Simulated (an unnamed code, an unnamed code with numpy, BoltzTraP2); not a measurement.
# SiGeC2 (invented, CuAu-ordered zincblende type): band edges against volume, part 2 of 2

Aim: follow the gap, extrema and masses of SiGeC2 (invented, CuAu-ordered zincblende type) with volume. The cell was relaxed beforehand at this level; its volume lies 2.1 % under that of the starting entry.

unnamed code; DFT PBEsol, scalar-relativistic, plane waves, PAW.

So far, gap on the ground-state mesh (eV): step 2 (tighter thresholds) 1.38; step 6 (effective masses, V/V0 1.06) 1.41; step 8 (band mesh and path, V/V0 1.03) 1.40; step 9 (effective masses, V/V0 1.03) 1.40; step 12 (effective masses, V/V0 0.97) 1.36.

**14. Band mesh and path, V/V0 0.94**

Contents of input.yaml:

```yaml
crystal:
  lattice:
    - [3.0925761393, 0.0, 0.0]
    - [0.0, 3.0925761393, 0.0]
    - [0.0, 0.0, 4.3592180396]
  atoms:
    - { symbol: Si, position: [0.0, 0.0, 0.0] }
    - { symbol: Ge, position: [0.5, 0.5, 0.5] }
    - { symbol: C, position: [0.0, 0.5, 0.2363497304] }
    - { symbol: C, position: [0.5, 0.0, 0.7636502696] }
kpoints:
  mp_grid: { grid: [8, 8, 6] }
  band_path:
    path:
      - [[0.0, 0.0, 0.0], [0.0, 0.5, 0.0], [0.5, 0.5, 0.0], [0.0, 0.0, 0.0], [0.0, 0.0, 0.5], [0.0, 0.5, 0.5], [0.5, 0.5, 0.5], [0.0, 0.0, 0.5]]
      - [[0.0, 0.5, 0.0], [0.0, 0.5, 0.5]]
      - [[0.5, 0.5, 0.0], [0.5, 0.5, 0.5]]
    npoints: 8
hamiltonian:
  xc: pbesol
scf:
  occupations: { method: gaussian, width: 0.01 }
  n_extra_bands: 10
output:
  eigenvalues: true
  boltztrap: { nscf_kmesh: [14, 14, 10] }
checkpoint:
  read: start.run
  write: ck
  compress: false
  write_wavefunctions: false
  write_every: 100000
```

Run with:

```sh
$ dft run input.yaml --threads 4 --pin off --max-ram 8192MiB --backend cpu --events-out ev --progress --plain --runs-dir out
```

Wall time 4.8 s (4 threads of Arm Neoverse V2, shared host); peak memory 0.38 GiB; 18 s of CPU time.

Electronic bands along the path, in eV, zero at the Fermi level of the run; v1 is the highest filled band, c1 the lowest empty one:

| point | v4 | v3 | v2 | v1 | c1 | c2 | c3 | c4 |
| --- | --- | --- | --- | --- | --- | --- | --- | --- |
| Γ | -4.36 | -1.06 | -0.67 | -0.67 | 1.10 | 3.10 | 4.70 | 6.36 |
| halfway | -3.72 | -3.57 | -2.43 | -0.92 | 2.32 | 5.65 | 6.00 | 6.89 |
| X | -5.56 | -5.38 | -2.41 | -1.90 | 4.15 | 5.20 | 7.22 | 7.65 |
| halfway | -5.02 | -4.88 | -4.32 | -4.01 | 2.71 | 3.12 | 4.58 | 6.10 |
| M | -4.41 | -4.27 | -4.27 | -4.16 | 0.67 | 0.67 | 2.43 | 4.01 |
| halfway | -5.88 | -4.27 | -2.90 | -2.84 | 3.05 | 4.51 | 4.97 | 8.49 |
| Γ | -4.36 | -1.06 | -0.67 | -0.67 | 1.10 | 3.10 | 4.70 | 6.36 |
| halfway | -4.00 | -2.01 | -1.48 | -1.48 | 1.42 | 3.71 | 5.14 | 5.71 |
| Z | -3.19 | -3.19 | -2.65 | -2.65 | 2.67 | 3.47 | 5.04 | 5.52 |
| halfway | -2.79 | -2.61 | -2.43 | -2.21 | 4.02 | 4.82 | 6.11 | 6.93 |
| R | -2.33 | -2.07 | -1.84 | -1.68 | 3.74 | 4.53 | 6.11 | 6.37 |
| halfway | -4.91 | -4.76 | -3.26 | -3.24 | 4.38 | 4.75 | 5.87 | 6.47 |
| A | -6.22 | -5.87 | -5.87 | -5.81 | 4.67 | 4.67 | 7.46 | 8.68 |
| halfway | -5.49 | -5.48 | -2.29 | -1.90 | 4.54 | 4.67 | 7.08 | 7.91 |
| Z | -3.19 | -3.19 | -2.65 | -2.65 | 2.67 | 3.47 | 5.04 | 5.52 |
| jump to X | -5.56 | -5.38 | -2.41 | -1.90 | 4.15 | 5.20 | 7.22 | 7.65 |
| halfway | -3.44 | -3.40 | -2.37 | -1.79 | 4.53 | 4.94 | 6.21 | 6.28 |
| R | -2.33 | -2.07 | -1.84 | -1.68 | 3.74 | 4.53 | 6.11 | 6.37 |
| jump to M | -4.41 | -4.27 | -4.27 | -4.16 | 0.67 | 0.67 | 2.43 | 4.01 |
| halfway | -5.23 | -5.17 | -5.17 | -5.11 | 2.41 | 2.41 | 4.35 | 5.54 |
| A | -6.22 | -5.87 | -5.87 | -5.81 | 4.67 | 4.67 | 7.46 | 8.68 |

On this path the gap is indirect, 1.34 eV, with the valence top at Γ and the conduction bottom at M. The least direct gap is 1.77 eV.

**15. Effective masses, V/V0 0.94**

input.yaml, the sections that differ from step 14:

```yaml
kpoints:
  mp_grid: { grid: [8, 8, 6] }
output:
  eigenvalues: true
  eigenstates:
    kpoints:
      - [-0.5, -0.5, 0.0]
      - [-0.49606241, -0.5, 0.0]
      - [-0.5, -0.49606241, 0.0]
      - [-0.5, -0.5, 0.005550329]
      - [-0.497215703, -0.497215703, 0.0]
      - [-0.497215703, -0.502784297, 0.0]
      - [-0.497215703, -0.5, 0.003924675]
      - [-0.497215703, -0.5, -0.003924675]
      [... 151 more points cut here ...]
# crystal, hamiltonian, scf, checkpoint: as in step 14
```

Wall time 3.8 s (4 threads); peak memory 0.38 GiB.

At V/V0 = 0.94 the gap is 1.34 eV, from Γ to M, against 1.36 eV (Γ to M) at 0.97.

**16. Another volume, V/V0 0.9**

The cell differs from the one that the last finished run ended in (a 3.093 → 3.047 Å, b 3.093 → 3.047 Å, c 4.359 → 4.299 Å).

Contents of input.yaml:

```yaml
crystal:
  lattice:
    - [3.0470787757, 0.0, 0.0]
    - [0.0, 3.0470787757, 0.0]
    - [0.0, 0.0, 4.2992894527]
  atoms:
    - { symbol: Si, position: [0.0, 0.0, 0.0] }
    - { symbol: Ge, position: [0.5, 0.5, 0.5] }
    - { symbol: C, position: [0.0, 0.5, 0.2363449549] }
    - { symbol: C, position: [0.5, 0.0, 0.7636550451] }
kpoints:
  mp_grid: { grid: [8, 8, 6] }
hamiltonian:
  xc: pbesol
scf:
  occupations: { method: gaussian, width: 0.02 }
output:
  forces: true
  stress: true
  eigenvalues: true
relax:
  adjacent_minimum: "off"
  f_tol: 0.001
  max_steps: 60
  cell: { stress_tol: 0.02, fix: [volume] }
```

The job ended after 4.9 s (4 threads; peak memory 0.39 GiB; 18 s of CPU time).

**17. Band mesh and path, V/V0 0.9**

Contents of input.yaml:

```yaml
crystal:
  lattice:
    - [3.0488949756, 0.0, 0.0]
    - [0.0, 3.0488949756, 0.0]
    - [0.0, 0.0, 4.2941688805]
  atoms:
    - { symbol: Si, position: [0.0, 0.0, 0.0] }
    - { symbol: Ge, position: [0.5, 0.5, 0.5] }
    - { symbol: C, position: [0.0, 0.5, 0.2362995304] }
    - { symbol: C, position: [0.5, 0.0, 0.7637004696] }
kpoints:
  mp_grid: { grid: [8, 8, 6] }
  band_path:
    path:
      - [[0.0, 0.0, 0.0], [0.0, 0.5, 0.0], [0.5, 0.5, 0.0], [0.0, 0.0, 0.0], [0.0, 0.0, 0.5], [0.0, 0.5, 0.5], [0.5, 0.5, 0.5], [0.0, 0.0, 0.5]]
      - [[0.0, 0.5, 0.0], [0.0, 0.5, 0.5]]
      - [[0.5, 0.5, 0.0], [0.5, 0.5, 0.5]]
    npoints: 8
hamiltonian:
  xc: pbesol
scf:
  occupations: { method: gaussian, width: 0.01 }
  n_extra_bands: 10
output:
  eigenvalues: true
  boltztrap: { nscf_kmesh: [14, 14, 10] }
checkpoint:
  read: start.run
  write: ck
  compress: false
  write_wavefunctions: false
  write_every: 100000
```

Run time: 4.7 s. Hardware: 4 threads; peak memory 0.38 GiB; 18 s of CPU time.

**18. Curvature at the band edges, V/V0 0.9**

input.yaml, the sections that differ from step 17:

```yaml
kpoints:
  mp_grid: { grid: [8, 8, 6] }
output:
  eigenvalues: true
  eigenstates:
    kpoints:
      - [-0.5, -0.5, 0.0]
      - [-0.496118026, -0.5, 0.0]
      - [-0.5, -0.496118026, 0.0]
      - [-0.5, -0.5, 0.005467506]
      - [-0.49725503, -0.49725503, 0.0]
      - [-0.49725503, -0.50274497, 0.0]
      - [-0.49725503, -0.5, 0.00386611]
      - [-0.49725503, -0.5, -0.00386611]
      [... 151 more points cut here ...]
# crystal, hamiltonian, scf, checkpoint: as in step 17
```

It took 3.7 s on 4 threads; peak memory 0.38 GiB; 14 s of CPU time.

At V/V0 = 0.9 the gap is 1.31 eV, from Γ to M, against 1.34 eV (Γ to M) at 0.94.

**19. Another volume, V/V0 0.85**

The cell differs from the one that the last finished run ended in (a 3.049 → 2.990 Å, b 3.049 → 2.990 Å, c 4.294 → 4.218 Å).

Contents of input.yaml:

```yaml
crystal:
  lattice:
    - [2.9895729424, 0.0, 0.0]
    - [0.0, 2.9895729424, 0.0]
    - [0.0, 0.0, 4.2181513396]
  atoms:
    - { symbol: Si, position: [0.0, 0.0, 0.0] }
    - { symbol: Ge, position: [0.5, 0.5, 0.5] }
    - { symbol: C, position: [0.0, 0.5, 0.2363449549] }
    - { symbol: C, position: [0.5, 0.0, 0.7636550451] }
kpoints:
  mp_grid: { grid: [8, 8, 6] }
hamiltonian:
  xc: pbesol
scf:
  occupations: { method: gaussian, width: 0.02 }
output:
  forces: true
  stress: true
  eigenvalues: true
relax:
  adjacent_minimum: "off"
  f_tol: 0.001
  max_steps: 60
  cell: { stress_tol: 0.02, fix: [volume] }
```

Run time: 4.5 s. Hardware: 4 threads; peak memory 0.39 GiB; 16 s of CPU time.

**20. Band mesh and path, V/V0 0.85**

Contents of input.yaml:

```yaml
crystal:
  lattice:
    - [2.9927843612, 0.0, 0.0]
    - [0.0, 2.9927843612, 0.0]
    - [0.0, 0.0, 4.2091035895]
  atoms:
    - { symbol: Si, position: [0.0, 0.0, 0.0] }
    - { symbol: Ge, position: [0.5, 0.5, 0.5] }
    - { symbol: C, position: [0.0, 0.5, 0.2361791356] }
    - { symbol: C, position: [0.5, 0.0, 0.7638208644] }
kpoints:
  mp_grid: { grid: [8, 8, 6] }
  band_path:
    path:
      - [[0.0, 0.0, 0.0], [0.0, 0.5, 0.0], [0.5, 0.5, 0.0], [0.0, 0.0, 0.0], [0.0, 0.0, 0.5], [0.0, 0.5, 0.5], [0.5, 0.5, 0.5], [0.0, 0.0, 0.5]]
      - [[0.0, 0.5, 0.0], [0.0, 0.5, 0.5]]
      - [[0.5, 0.5, 0.0], [0.5, 0.5, 0.5]]
    npoints: 8
hamiltonian:
  xc: pbesol
scf:
  occupations: { method: gaussian, width: 0.01 }
  n_extra_bands: 10
output:
  eigenvalues: true
  boltztrap: { nscf_kmesh: [14, 14, 10] }
checkpoint:
  read: start.run
  write: ck
  compress: false
  write_wavefunctions: false
  write_every: 100000
```

The job ended after 4.5 s (4 threads; peak memory 0.37 GiB; 17 s of CPU time).

The electronic bands at the labelled points (eV, zero at the Fermi level of the run; v1 is the highest filled band, c1 the lowest empty one):

| point | v4 | v3 | v2 | v1 | c1 | c2 | c3 | c4 |
| --- | --- | --- | --- | --- | --- | --- | --- | --- |
| Γ | -4.64 | -1.12 | -0.64 | -0.64 | 1.16 | 3.44 | 5.74 | 7.03 |
| halfway | -3.94 | -3.61 | -2.52 | -0.89 | 2.43 | 6.54 | 6.68 | 7.58 |
| X | -5.87 | -5.72 | -2.49 | -1.98 | 4.41 | 5.62 | 8.14 | 8.44 |
| halfway | -5.32 | -5.18 | -4.58 | -4.32 | 2.82 | 3.30 | 5.12 | 6.56 |
| M | -4.65 | -4.52 | -4.52 | -4.42 | 0.64 | 0.64 | 2.78 | 4.36 |
| halfway | -6.35 | -4.24 | -3.04 | -2.98 | 3.36 | 4.68 | 5.45 | 9.32 |
| Γ | -4.64 | -1.12 | -0.64 | -0.64 | 1.16 | 3.44 | 5.74 | 7.03 |
| halfway | -4.24 | -1.96 | -1.51 | -1.51 | 1.51 | 4.04 | 5.71 | 6.71 |
| Z | -3.36 | -3.36 | -2.79 | -2.79 | 2.97 | 3.82 | 5.44 | 6.08 |
| halfway | -2.92 | -2.64 | -2.43 | -2.31 | 4.45 | 5.43 | 6.69 | 7.74 |
| R | -2.39 | -2.12 | -1.83 | -1.72 | 4.69 | 5.40 | 6.54 | 6.74 |
| halfway | -5.10 | -4.98 | -3.44 | -3.41 | 4.63 | 5.01 | 6.67 | 7.19 |
| A | -6.79 | -6.34 | -6.34 | -6.26 | 4.89 | 4.89 | 8.58 | 9.40 |
| halfway | -5.83 | -5.83 | -2.36 | -1.92 | 4.97 | 5.00 | 7.85 | 8.59 |
| Z | -3.36 | -3.36 | -2.79 | -2.79 | 2.97 | 3.82 | 5.44 | 6.08 |
| jump to X | -5.87 | -5.72 | -2.49 | -1.98 | 4.41 | 5.62 | 8.14 | 8.44 |
| halfway | -3.52 | -3.51 | -2.44 | -1.85 | 4.95 | 5.83 | 6.57 | 6.99 |
| R | -2.39 | -2.12 | -1.83 | -1.72 | 4.69 | 5.40 | 6.54 | 6.74 |
| jump to M | -4.65 | -4.52 | -4.52 | -4.42 | 0.64 | 0.64 | 2.78 | 4.36 |
| halfway | -5.62 | -5.55 | -5.55 | -5.43 | 2.52 | 2.52 | 4.89 | 6.02 |
| A | -6.79 | -6.34 | -6.34 | -6.26 | 4.89 | 4.89 | 8.58 | 9.40 |

On this path the gap is indirect, 1.27 eV, with the valence top at Γ and the conduction bottom at M. The least direct gap is 1.80 eV.

**21. Effective masses, V/V0 0.85**

input.yaml, the sections that differ from step 20:

```yaml
kpoints:
  mp_grid: { grid: [8, 8, 6] }
output:
  eigenvalues: true
  eigenstates:
    kpoints:
      - [-0.5, -0.5, 0.0]
      - [-0.496189469, -0.5, 0.0]
      - [-0.5, -0.496189469, 0.0]
      - [-0.5, -0.5, 0.005359197]
      - [-0.497305547, -0.497305547, 0.0]
      - [-0.497305547, -0.502694453, 0.0]
      - [-0.497305547, -0.5, 0.003789525]
      - [-0.497305547, -0.5, -0.003789525]
      [... 151 more points cut here ...]
# crystal, hamiltonian, scf, checkpoint: as in step 20
```

It took 3.6 s on 4 threads; peak memory 0.37 GiB; 14 s of CPU time.

At V/V0 = 0.85 the gap is 1.27 eV, from Γ to M, against 1.31 eV (Γ to M) at 0.9.

**22. The series**

This step: DFT PBEsol, scalar-relativistic, plane waves, PAW (unnamed code with numpy post-processing).

Series, by row:

| V/V0 | pressure (GPa) | gap (eV) | VBM | CBM | electron conductivity mass (m_e) | hole conductivity mass (m_e) |
| --- | --- | --- | --- | --- | --- | --- |
| 1.06 | -10.53 | 1.415 | Γ | M | 0.323 | 0.58 |
| 1.03 | -5.67 | 1.399 | Γ | M | 0.319 | 0.575 |
| 1 | 0 | 1.38 | Γ | M | 0.317 | 0.569 |
| 0.97 | 6.6 | 1.362 | Γ | M | 0.313 | 0.566 |
| 0.94 | 14.3 | 1.342 | Γ | M | 0.308 | 0.565 |
| 0.9 | 26.56 | 1.312 | Γ | M | 0.305 | 0.56 |
| 0.85 | 45.89 | 1.272 | Γ | M | 0.3 | 0.555 |

Table of gap by pressure:

| pressure (GPa) | gap (eV) |
| --- | --- |
| -10.5 | 1.41 |
| -5.7 | 1.40 |
| 0.0 | 1.38 |
| 6.6 | 1.36 |
| 14.3 | 1.34 |
| 26.6 | 1.31 |
| 45.9 | 1.27 |

**23. Outcome**

| Property | Result |
| --- | --- |
| V/V0, first and last | 1.06 and 0.85 |
| pressure (GPa), first and last | -10.53 and 45.89 |
| gap (eV), first and last | 1.415 and 1.272 |
| electron conductivity mass (m_e), first and last | 0.323 and 0.3 |
| hole conductivity mass (m_e), first and last | 0.58 and 0.555 |

In words: A parabola through the 4 points from -10.5 to 6.6 GPa with the conduction minimum at M gives a gap of 1.38 eV and a slope of -3 meV/GPa at zero pressure. The gap narrows with pressure over the whole range. A real crystal may change phase within this range. Semilocal functionals usually give gaps that are too small, and light masses that are too light along with them. Spin–orbit coupling is left out, which can shift and split bands of the heavier elements. The structure was built on a prototype and is not known to exist; its stability against other structures was not tested.

[Launcher and loader lines and one remark on files are left out of these logs.]

[Logs are printed without paths, hosts, clocks, repeated set-up lines and the standing remarks that a program may print on its own settings, such as how far it seeks lower states.]

[Hosts, paths, dates, database ids (printed as entryN), source tags and the programs' standing remarks are cut or masked in the printed files.]
